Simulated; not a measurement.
## alpha-In2S3 ferroelectric layer monolayer: gap against applied field, fitted and tested on a withheld row

System: alpha-In2S3 ferroelectric layer monolayer, 3 S and 2 In in the cell. Cell as run: a = 3.823, b = 3.823, c = 24.306 Å, angles 90.0, 90.0, 120.0°, 5 atoms. From the study “Alpha-In2S3 ferroelectric layer monolayer in a perpendicular field”.

Method: plane-wave DFT, LDA, built-in PAW; response to a field along the normal, atoms held. Semilocal functionals give gaps that are too small, and excitons are not included. The field series itself is without spin-orbit coupling.

The smaller of the gaps on the path and on the k-mesh, counted as 0 under 0.03 eV.

The table, with one value held back:

```tsv
applied field (V/Å)	gap (eV)
-0.2	1.2110
-0.1	1.1745
0	1.1373
0.1	?
0.2	1.0613
0.35	1.0038
```

**Question.** What gap should the row at applied field = 0.1 V/Å hold? Fit a suitable law to the other rows.

**Law.** A field shifts band edges to first order where they sit on different layers and to second order through mixing, so the gap is fitted as a parabola in the field. In symbols, E_g = c0 + c1 F + c2 F², with gap in eV.

**Fit.** Least squares on 5 rows gives c0 = 1.13718, c1 = -0.373952 and c2 = -0.021266.

```tsv
applied field (V/Å)	computed	fit	computed − fit
-0.2	1.2110	1.21112	-0.00012
-0.1	1.1745	1.17436	0.00014
0	1.1373	1.13718	0.00012
0.2	1.0613	1.06154	-0.00024
0.35	1.0038	1.00369	0.00011
```

The linear term is -0.374 eV per V/Å and the quadratic one -0.0213 eV per (V/Å)².

**Prediction.** At applied field = 0.1 V/Å the law predicts 1.09957 eV. The computed value is 1.0995 eV, within one unit of its last digit of the prediction. The row lies between fitted rows, so this is an interpolation. The miss is of the size of the rounding of the printed values.

Wall times in the study that this comes from, which may hold more runs than are used here (LDA, In2S3, 5 atoms, k-mesh 12×12×1, cutoff 420 eV), all on 4 threads of AMD EPYC 7R43 (Zen 3), shared host:

| run | runs | wall time |
| --- | --- | --- |
| SCF, bands and DOS | 2 | 28 to 32 s each |
| SCF and bands | 4 | 14 to 16 s each |

[Logs are printed without paths, hosts, clocks, repeated set-up lines and the standing remarks that a program may print on its own settings, such as how far it seeks lower states.]

[Hosts, paths, dates, database ids (printed as entryN), source tags and the programs' standing remarks are cut or masked in the printed files.]

[Maps of the electrostatic potential energy from the program leave out the sawtooth potential of an applied field or a dipole correction, so their vacuum need not be flat; planar profiles and work functions include it.]
